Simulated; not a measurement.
**H-type TaSe2 bilayer (3R stacking) in a perpendicular field**

What dipole does a perpendicular field induce in the H-type TaSe2 bilayer (3R stacking)? A positive field points along +c.

Main program and level: unnamed code; plane-wave DFT, PBE-D4, built-in PAW, in the first sound run; inputs show where later runs differ.

**1. The starting structure**

The cell holds 6 atoms: 4 Se and 2 Ta. Cell: a = 3.470 Å, b = 3.470 Å, c = 52.235 Å, α = 90.0°, β = 90.0°, γ = 120.0°. Regions: layer 1: 2H-TaSe2, 3 atoms (2 Se and 1 Ta); layer 2: 2H-TaSe2, 3 atoms (2 Se and 1 Ta). Vacuum lies along c.

**2. Relaxing the slab**

The starting cell is a guess, so the in-plane lattice and the atoms are relaxed first, with the slab cut off from its images along the normal.

input.yaml

```yaml
crystal:
  lattice:
    - [3.47, 0.0, 0.0]
    - [-1.735, 3.0051081511, 0.0]
    - [0.0, 0.0, 52.2353743538]
  atoms:
    - { symbol: Se, position: [0.3333333333, 0.6666666667, 0.3981975865] }
    - { symbol: Ta, position: [0.0, 0.0, 0.4342621043], spin: 1.0 }
    - { symbol: Se, position: [0.3333333333, 0.6666666667, 0.4703266221] }
    - { symbol: Se, position: [0.6666666667, 0.3333333333, 0.5296733779] }
    - { symbol: Ta, position: [0.3333333333, 0.6666666667, 0.5657378957], spin: -1.0 }
    - { symbol: Se, position: [0.6666666667, 0.3333333333, 0.6018024135] }
  periodic: [true, true, false]
magnetization:
  spin_polarized: true
kpoints:
  mp_grid: { grid: [12, 12, 1] }
hamiltonian:
  xc: pbe
  dispersion: d4
scf:
  occupations: { method: fermi_dirac, width: 0.05 }
  convergence: { dr2_threshold: 1.0e-09 }
relax:
  f_tol: 0.004
  max_steps: 90
  cell: {}
output:
  write_potential: true
  write_density: true
  volumetric_format: npy
```

Started as:

```
> dft run input.yaml --threads 4 --pin off --max-ram 12288MiB --backend cpu --events-out ev --progress --plain --runs-dir out
```

Numbers of over 12 decimals in the logs are rounded to 6 here.

Output:

```text
Warning: relax.cell: scf.convergence.dr2_threshold = 1e-9 eV is looser than the 1.40905046054e-10 eV advised for a relaxation that steers and ends on the stress (1e-10 eV for each atom of the cell: 6, times the square of relax.cell.stress_2d_tol = 0.05 N/m over 20.6 Å (the atoms' height at the walk's start and 5 Å past either face), 2.423e-2 GPa, over a crystal's default 0.05). What an SCF threshold leaves in a stress goes as its square root, and in the free energy as the threshold itself, and one threshold admits the most on a small cell: [figures from the program's tests cut] Set scf.convergence.dr2_threshold to 1.40905046054e-10 eV or tighter. [rest of the remark cut]
Engine: dft, x86_64-unknown-linux-gnu
Pseudopotentials: kind: paw
Pseudopotential: Se, paw, valence charge 16, recommended cutoff 420 eV (normal), Se.paw
Pseudopotential: Ta, paw, valence charge 13, recommended cutoff 420 eV (normal), Ta.paw
Functional definition: PBE
  parameter kappa = 0.804
  parameter beta = 0.066725
  exchange = pbe_x(kappa = kappa, mu = beta*pi^2/3)
  correlation = pbe_c(beta = beta)
Crystal: 6 atoms, lattice volume = 544.696 Å³
Basis set: ecut = 420 eV, 10609 PW (Γ), exchange–correlation on 48×48×720 points (8 copies of the dense FFT grid, shifted against one another)
Bands: 56, of which v1, the nominal top of the filled ones, is band 45 counted from 1 (44 counted from 0)
Symmetry: 6 space group operations
Space group: P3m1 (ITA 156), of the structure as read, at distance tolerance 8.2e-5 Å
Magnetic group: BNS 156.49 (UNI 1279), of the structure as read, at distance tolerance 8.2e-5 Å
k-points: 19 of 144 (time reversal used)
Non-local potential: Se, projectors of the file, l = 0: 2, l = 1: 2, l = 2: 3, l = 3: 1
Non-local potential: Ta, projectors of the file, l = 0: 3, l = 1: 2, l = 2: 2, l = 3: 1
PAW form: soft (Blöchl's): semilocal exchange-correlation on the pseudo side does not see the compensation charge
PAW one-centre angular grid: Se, 590 points (default); XC on 64 Gauss nodes
PAW one-centre angular grid: Ta, 590 points (default); XC on 64 Gauss nodes
Initial density: superposition of atomic densities (neutral atoms: chi_scale 0, normalization atom)
Starting moments: Σ|m| = 2 μB on 2 of 6 sites
Starting magnetic order: compensated ferrimagnet; no operation exchanges its spin sublattices
Initial wavefunctions: pseudopotential atomic-orbital guess
Functional: x = pbe(κ = 0.804, μ = 0.219515), c = pbe(β = 0.066725)
iter 1 solved again at ethr=2.86e-3 eV; its pass at ethr=3.10e-3 eV (dr2=2.57e0 eV) is discarded
SCF iter   1: F=—  HF=-41747.055357 eV  |F-HF|=—  |Δ(HF+E_count)|=         —  Δρ=9.43e-3 (↑9.43e-3 ↓9.43e-3)  dr2=2.56e0  dr2_m=4.97e-2  M=-0.001 μB ∫|m|=1.636 μB  β_m=0.30  ethr=2.86e-3  ⟨swp⟩=1.9  Hψ=13325  notcnv=0
Mixer restart at iter 1: flushing history
preconditioner: auto → LDOS  [metal: Δε(μ)=0.102 eV  Ē_g=8.305 eV  σ=0.050 eV  W_gap=0.46  n_scr=32 (ndim 8)  ℏωp=9.3 eV  f_vac=0.724  D(μ)=2.55/eV (n_scr^D=14)]
spin=Collinear: LDOS preconditioning applied to the charge; magnetization (m = ρ↑ − ρ↓) channel mixes plain (no charge-response kernel on spin).
SCF iter   2: F=—  HF=-41746.556372 eV  |F-HF|=—  |Δ(HF+E_count)|=   4.99e-1  Δρ=6.27e-3 (↑6.27e-3 ↓6.27e-3)  dr2=9.54e-1  dr2_m=2.59e-2  M=-0.002 μB ∫|m|=1.595 μB  β_m=0.51  ethr=2.85e-3  ⟨swp⟩=3.0  Hψ=3160  notcnv=0
SCF iter   3: F=—  HF=-41746.375968 eV  |F-HF|=—  |Δ(HF+E_count)|=   1.80e-1  Δρ=1.77e-3 (↑1.77e-3 ↓1.77e-3)  dr2=3.10e-2  dr2_m=3.25e-3  M=-0.005 μB ∫|m|=1.485 μB  β_m=0.60  ethr=1.06e-3  ⟨swp⟩=3.9  Hψ=4197  notcnv=0  defer=54
SCF iter   4: F=—  HF=-41746.396156 eV  |F-HF|=—  |Δ(HF+E_count)|=         —  Δρ=8.57e-4 (↑8.57e-4 ↓8.50e-4)  dr2=1.79e-3  dr2_m=3.03e-3  M=-0.007 μB ∫|m|=1.330 μB  β_m=0.60  ethr=3.45e-5  ⟨swp⟩=3.0  Hψ=4000  notcnv=0  defer=64
SCF iter   5: F=—  HF=-41746.397884 eV  |F-HF|=—  |Δ(HF+E_count)|=   1.73e-3  Δρ=4.41e-4 (↑4.40e-4 ↓4.41e-4)  dr2=1.86e-4  dr2_m=8.86e-4  M=-0.009 μB ∫|m|=1.297 μB  β_m=0.80  ethr=1.99e-6  ⟨swp⟩=3.1  Hψ=3896  notcnv=0  defer=64
SCF iter   6: F=—  HF=-41746.398861 eV  |F-HF|=—  |Δ(HF+E_count)|=   9.77e-4  Δρ=1.67e-4 (↑1.67e-4 ↓1.67e-4)  dr2=1.77e-5  dr2_m=1.34e-4  M=-0.011 μB ∫|m|=1.241 μB  β_m=0.80  ethr=2.07e-7  ⟨swp⟩=3.4  Hψ=4719  notcnv=0  defer=64
SCF iter   7: F=—  HF=-41746.399031 eV  |F-HF|=—  |Δ(HF+E_count)|=   1.70e-4  Δρ=9.70e-5 (↑9.49e-5 ↓9.70e-5)  dr2=1.39e-5  dr2_m=4.42e-5  M=-0.013 μB ∫|m|=1.211 μB  β_m=0.90  ethr=1.97e-8  ⟨swp⟩=4.0  Hψ=5253  notcnv=0  defer=64
SCF iter   8: F=—  HF=-41746.399225 eV  |F-HF|=—  |Δ(HF+E_count)|=   1.94e-4  Δρ=4.23e-5 (↑4.18e-5 ↓4.23e-5)  dr2=6.27e-6  dr2_m=7.73e-6  M=-0.016 μB ∫|m|=1.157 μB  β_m=0.95  ethr=1.54e-8  ⟨swp⟩=4.0  Hψ=5188  notcnv=0  defer=64
SCF iter   9: F=—  HF=-41746.399271 eV  |F-HF|=—  |Δ(HF+E_count)|=   4.54e-5  Δρ=2.48e-5 (↑2.34e-5 ↓2.48e-5)  dr2=2.66e-6  dr2_m=2.63e-6  M=-0.018 μB ∫|m|=1.136 μB  β_m=0.98  ethr=6.97e-9  ⟨swp⟩=4.1  Hψ=4964  notcnv=0  defer=64
SCF iter  10: F=—  HF=-41746.399289 eV  |F-HF|=—  |Δ(HF+E_count)|=   1.89e-5  Δρ=1.16e-5 (↑1.13e-5 ↓1.16e-5)  dr2=3.22e-7  dr2_m=6.12e-7  M=-0.021 μB ∫|m|=1.117 μB  β_m=0.94  ethr=2.95e-9  ⟨swp⟩=4.4  Hψ=5284  notcnv=0  defer=64
SCF iter  11: F=—  HF=-41746.399292 eV  |F-HF|=—  |Δ(HF+E_count)|=   2.86e-6  Δρ=3.75e-6 (↑3.75e-6 ↓3.66e-6)  dr2=1.12e-7  dr2_m=5.87e-8  M=-0.022 μB ∫|m|=1.107 μB  β_m=0.94  ethr=3.58e-10  ⟨swp⟩=4.9  Hψ=5753  notcnv=0  defer=64
SCF iter  12: F=—  HF=-41746.399292 eV  |F-HF|=—  |Δ(HF+E_count)|=   2.11e-7  Δρ=2.13e-6 (↑2.13e-6 ↓2.03e-6)  dr2=6.06e-8  dr2_m=1.86e-8  M=-0.022 μB ∫|m|=1.105 μB  β_m=0.97  ethr=1.25e-10  ⟨swp⟩=3.6  Hψ=4780  notcnv=0  defer=64
SCF iter  13: F=—  HF=-41746.399293 eV  |F-HF|=—  |Δ(HF+E_count)|=   8.93e-8  Δρ=1.65e-6 (↑1.65e-6 ↓1.58e-6)  dr2=3.61e-8  dr2_m=1.24e-8  M=-0.023 μB ∫|m|=1.104 μB  β_m=0.98  ethr=6.74e-11  ⟨swp⟩=3.1  Hψ=3829  notcnv=0  defer=64
SCF iter  14: F=—  HF=-41746.399293 eV  |F-HF|=—  |Δ(HF+E_count)|=   5.40e-8  Δρ=1.09e-6 (↑1.02e-6 ↓1.09e-6)  dr2=2.06e-8  dr2_m=4.47e-9  M=-0.024 μB ∫|m|=1.105 μB  β_m=0.99  ethr=4.02e-11  ⟨swp⟩=3.1  Hψ=4328  notcnv=0  defer=64
SCF iter  15: F=—  HF=-41746.399293 eV  |F-HF|=—  |Δ(HF+E_count)|=   2.17e-8  Δρ=7.19e-7 (↑5.49e-7 ↓7.19e-7)  dr2=4.97e-9  dr2_m=1.31e-9  M=-0.024 μB ∫|m|=1.105 μB  β_m=0.94  ethr=2.29e-11  ⟨swp⟩=3.6  Hψ=5075  notcnv=0  defer=64
[...]
relax step   5: F+E_penalty+E_count = -41747.60782909 eV  Δ(F+E_penalty+E_count) = -3.789e-3 eV  max|allowed force component| = 5.252e-2 eV/Å  Δτ_max = 0.0457 Å  P = -0.139 N/m  Ω = 535.603 Å³  energy of the carried Pulay correction = +2.990e-4 eV  fix = [c, alpha, beta]  reactions: c -0.000 N/m  (11 SCF iters, accepted)
[...]
relax step   6: F+E_penalty+E_count = -41747.60851890 eV  Δ(F+E_penalty+E_count) = -6.898e-4 eV  max|allowed force component| = 1.151e-2 eV/Å  Δτ_max = 0.0209 Å  P = +0.004 N/m  Ω = 534.737 Å³  energy of the carried Pulay correction = +3.278e-4 eV  fix = [c, alpha, beta]  reactions: c +0.000 N/m  (9 SCF iters, accepted)
[...]
relax step   7: F+E_penalty+E_count = -41747.60854195 eV  Δ(F+E_penalty+E_count) = -2.305e-5 eV  max|allowed force component| = 5.218e-4 eV/Å  Δτ_max = 0.0035 Å  P = -0.003 N/m  Ω = 534.913 Å³  energy of the carried Pulay correction = +3.219e-4 eV  fix = [c, alpha, beta]  reactions: c -0.000 N/m  (6 SCF iters, accepted)
Initial wavefunctions: pseudopotential atomic-orbital guess (no wavefunctions were taken with the density)
iter 1 solved again at ethr=1.63e-7 eV; its pass at ethr=3.10e-3 eV (dr2=1.47e-4 eV) is discarded
SCF iter   1: F=—  HF=-41747.608288 eV  |F-HF|=—  |Δ(HF+E_count)|=         —  Δρ=5.13e-6 (↑5.13e-6 ↓5.13e-6)  dr2=7.19e-8  dr2_m=1.23e-10  M=-0.000 μB ∫|m|=0.000 μB  β_m=0.65  ethr=1.63e-7  ⟨swp⟩=6.9  Hψ=19794  notcnv=0
eigensolver tolerance schedule: the retry pair's looser diagonalisation over-reported the residual by 2044.53 of it (diagonalisation noise at 0.12 of the residual, at the tolerance the schedule requests for it); recorded, not acted on — ethr = c·dr2/N_el stays at c = 1.0e-1
spin=Collinear: LDOS preconditioning applied to the charge; magnetization (m = ρ↑ − ρ↓) channel mixes plain (no charge-response kernel on spin).
SCF iter   2: F=—  HF=-41747.608180 eV  |F-HF|=—  |Δ(HF+E_count)|=   1.08e-4  Δρ=1.91e-6 (↑1.91e-6 ↓1.91e-6)  dr2=1.16e-8  dr2_m=7.15e-11  M=-0.000 μB ∫|m|=0.000 μB  β_m=0.52  ethr=7.99e-11  ⟨swp⟩=5.2  Hψ=6792  notcnv=0
SCF iter   3: F=—  HF=-41747.608180 eV  |F-HF|=—  |Δ(HF+E_count)|=   1.42e-8  Δρ=7.34e-7 (↑7.34e-7 ↓7.34e-7)  dr2=1.41e-9  dr2_m=4.67e-11  M=-0.000 μB ∫|m|=0.000 μB  β_m=0.59  ethr=1.29e-11  ⟨swp⟩=3.1  Hψ=4443  notcnv=0
SCF iter   4: F=-41747.608180 eV  HF=-41747.608180 eV  |F-HF|=1.62e-9  |Δ(HF+E_count)|=   6.59e-9  Δρ=1.12e-7 (↑1.11e-7 ↓1.12e-7)  dr2=5.39e-11  dr2_m=1.34e-11  M=-0.000 μB ∫|m|=0.000 μB  ethr=1.11e-12  ⟨swp⟩=15.3  Hψ=17347  notcnv=0
the starting moments were not kept: the SCF closed with an absolute magnetisation of 4.9e-5 μB, where they sum to 2 μB in size (2 sites). That is at most 0.1 of that sum. Measured as dr2_m measures the in/out step, that magnetisation stands 1.5e-10 eV from none, at or under the dr2_threshold of 1.0e-9 eV: it is no larger than a step whose dr2_m would equal this threshold.
SCF 8 converged in 4 iterations: F = -41747.608180 eV  dr2 = 5.39e-11
relax step   8: F+E_penalty+E_count = -41747.60818045 eV  Δ(F+E_penalty+E_count) = +3.615e-4 eV  max|allowed force component| = 5.251e-4 eV/Å  Δτ_max = 0.0000 Å  P = -0.001 N/m  Ω = 534.913 Å³  fix = [c, alpha, beta]  reactions: c -0.000 N/m  stress off target by 1.09e-3 N/m on what of the cell is left free  SCF on the basis re-selected at this cell (its energy is not comparable with the rows above)  (4 SCF iters)
basis re-selected at this cell: Δ(F+E_penalty+E_count) = +3.615e-4 eV, ΔP = +0.002 N/m vs the last step (what re-selecting the basis moved, of the pressure what is left beyond the Pulay correction that the steps carried, after the strain that the cell walked since its last selection, with what the two solves' SCF thresholds leave and, on support functions, any second-order correction that the steps lacked; it is no m [...]
WARN: The output density's exchange-correlation potential varies sharply where the density is thin. Do not read a vacuum level from v_tot or v_xc, or from such a field of the output density. On a cell that repeats whose density bears no net charge and no dipole along the vacuum's axis use v_es (v_loc + v_h of the components); under efield.dipole_correction with no amplitude use v_es + v_field, which holds any externa [...]
SCF converged after 4 iterations
Magnetization: -0.0000 μB (45.0000 up, 45.0000 down)
Absolute magnetization: 0.0000 μB (∫|ρ↑−ρ↓|, with the PAW one-centre terms)
Spin contamination: 0.0000 ħ² per cell (⟨S²⟩ above its minimum at these occupations)
Per-site moments (μB) at R_I (Å): [(-3.378856550448902e-7, 1.074087), (-1.1767469464304372e-5, 1.071380), (-3.7516966406844073e-7, 1.071380), (2.5987761118311167e-7, 1.071627), (1.173368265841414e-5, 1.071627), (3.525702574638133e-7, 1.073307)]
Free energy (F): -41747.608180 eV
Harris-Foulkes:  -41747.608180 eV  (|F-HF|=1.62e-9)
Internal energy: -41747.569580 eV  (E = F + TS)
E sigma→0 (E₀):  -41747.588880 eV
Entropy (-TS):   -0.038600 eV (-6.433 meV/atom)
Fermi energy:    -5.390741 eV
--- Per-component energies (eV) ---
  E_band       = -3230.643100
  E_kinetic    = 1207.877185
  E_local      = -655507.539890  (includes V_loc(G=0)·N_el)
  E_nonlocal   = -2354.745990
  E_hartree    = 326788.201706
  E_xc         = -855.383605
  E_vxc        = -802.965190  (∫ρ·V_xc dr)
  E_paw        = -24438.009587  (= ΣΔE_a)
  E_vpaw       = 650.329103  (= ΣTr[D̂ρ^β])
  E_aug_tail   = -0.001977  (compensation charges beyond the density's cutoff)
  E_ewald      = 313413.943689
  E_disp       = -1.911111  (pairwise vdW)
  E_smearing   = -0.038600  (= −TS)
  E_closure    = -0.000000  (closes the sum)
  Σ components = -41747.608180   (vs F -41747.608180, Δ=0.00e0)
--- Forces (eV/Å), atoms counted from 1 ---
  atom   1  Se     0.00000000     0.00000000     0.00013244
  atom   2  Ta    -0.00000000     0.00000000     0.00052510
  atom   3  Se     0.00000000     0.00000000     0.00010499
  atom   4  Se     0.00000000     0.00000000    -0.00011186
  atom   5  Ta    -0.00000000     0.00000000    -0.00031216
  atom   6  Se     0.00000000     0.00000000    -0.00033846
  max |Σ_I F_I| component: 5.52e-8 eV/Å
--- 2D stress c σ (N/m, compression-positive) ---
       -0.001087       0.000000      -0.000000
        0.000000      -0.001087      -0.000000
       -0.000000      -0.000000      -0.000000
  P = ½ c Tr σ = -0.0011 N/m
--- Band table (eV; the first three rows and the last of 38) ---
  k-point 0 ↑: bands = [... 41 lower, -6.2459, -6.2076, -6.2076, -4.8872, -4.2954, -2.2273, -2.2273, -2.1288, ... 7 higher]
  k-point 1 ↑: bands = [... 41 lower, -6.3688, -6.2874, -6.0692, -4.9206, -4.4772, -2.3885, -2.3259, -2.2862, ... 7 higher]
  k-point 2 ↑: bands = [... 41 lower, -6.7488, -6.5520, -6.1528, -5.1061, -4.9510, -2.8080, -2.5293, -2.4347, ... 7 higher]
  k-point 18 ↓: bands = [... 41 lower, -8.1418, -7.1936, -7.1173, -4.7161, -4.7035, -3.1799, -3.1746, -1.8103, ... 7 higher]
  the weakly bound empty levels are not read free of the cell's end (no_gap_told)
--- Relaxed structure (7 steps of the walk, 6 accepted, 1 SCFs on fresh bases) ---
  F+E_penalty+E_count = -41747.60818045 eV   max|allowed force component| = 5.251e-4 eV/Å   (the final SCF, on the basis selected at the relaxed cell)
  cell:  # Å, volume = 534.9135 Å³
    - [3.438698, 0, 0]
    - [-1.719349, 2.978000204123, 0]
    - [0, 0, 52.2353743538]
  atoms:
    - { symbol: Se, position: [0.333333, 0.666667, 0.406804] }
    - { symbol: Ta, position: [-1.31602590637478e-17, -3.392348130790114e-17, 0.439058] }
    - { symbol: Se, position: [0.333333, 0.666667, 0.471117] }
    - { symbol: Se, position: [0.666667, 0.333333, 0.528890] }
    - { symbol: Ta, position: [0.333333, 0.666667, 0.560967] }
    - { symbol: Se, position: [0.666667, 0.333333, 0.593164] }
```

Elapsed: 3.3 min, on 4 threads of Intel Xeon Platinum 8488C (Sapphire Rapids), shared host; peak memory 1.7 GiB.

Step by step:

```csv
step,energy less that of the first step (eV),largest force component (eV/Å),volume (Å³)
1,0.0000,2.4605,544.70
2,-1.1644,0.2275,537.75
3,-1.2047,0.0664,533.31
4,-1.1950,0.1678,535.72
5,-1.2085,0.0525,535.60
6,-1.2092,0.0115,534.74
7,-1.2092,0.0005,534.91
8*,-1.2089,0.0005,534.91
```

Relaxation steps marked * repeat the geometry before them on a plane-wave basis chosen anew for their cell, so energy and pressure can jump there. Relaxation step 4 was tried and not accepted.

Forces are held to the 6 operations that the run works with; a distortion that breaks them can't arise in this run.

```csv
cell as run,before,after,change
a (Å),3.470,3.439,-0.9 %
b (Å),3.470,3.439,-0.9 %
```

The atoms that moved most (Å, along periodic axes as changes of fractional coordinates times the final cell, across vacuum about the mean position):

```csv
atom,dx,dy,dz,length
Se6,0.000,0.000,-0.451,0.451
Se1,0.000,0.000,0.450,0.450
Ta2,0.000,0.000,0.251,0.251
Ta5,0.000,0.000,-0.249,0.249
Se3,0.000,0.000,0.041,0.041
Se4,0.000,0.000,-0.041,0.041
```

The relaxed structure:

```xyz
6
Lattice="3.4387 0.0000 0.0000 -1.7193 2.9780 0.0000 0.0000 0.0000 52.2354" Properties=species:S:1:pos:R:3
Se    0.0000    1.9853   21.2496
Ta    0.0000    0.0000   22.9344
Se    0.0000    1.9853   24.6090
Se    1.7193    0.9927   27.6268
Ta    0.0000    1.9853   29.3023
Se    1.7193    0.9927   30.9842
```

Numbers from this step:

- energy at zero smearing: -41747.5889 eV

The lattice constant a goes from 3.470 to 3.439 Å.

[end of part 1 of 3]

[Logs are printed without paths, hosts, clocks, repeated set-up lines and the standing remarks that a program may print on its own settings, such as how far it seeks lower states.]

[Hosts, paths, dates, database ids (printed as entryN), source tags and the programs' standing remarks are cut or masked in the printed files.]

[Maps of the electrostatic potential energy from the program leave out the sawtooth potential of an applied field or a dipole correction, so their vacuum need not be flat; planar profiles and work functions include it.]
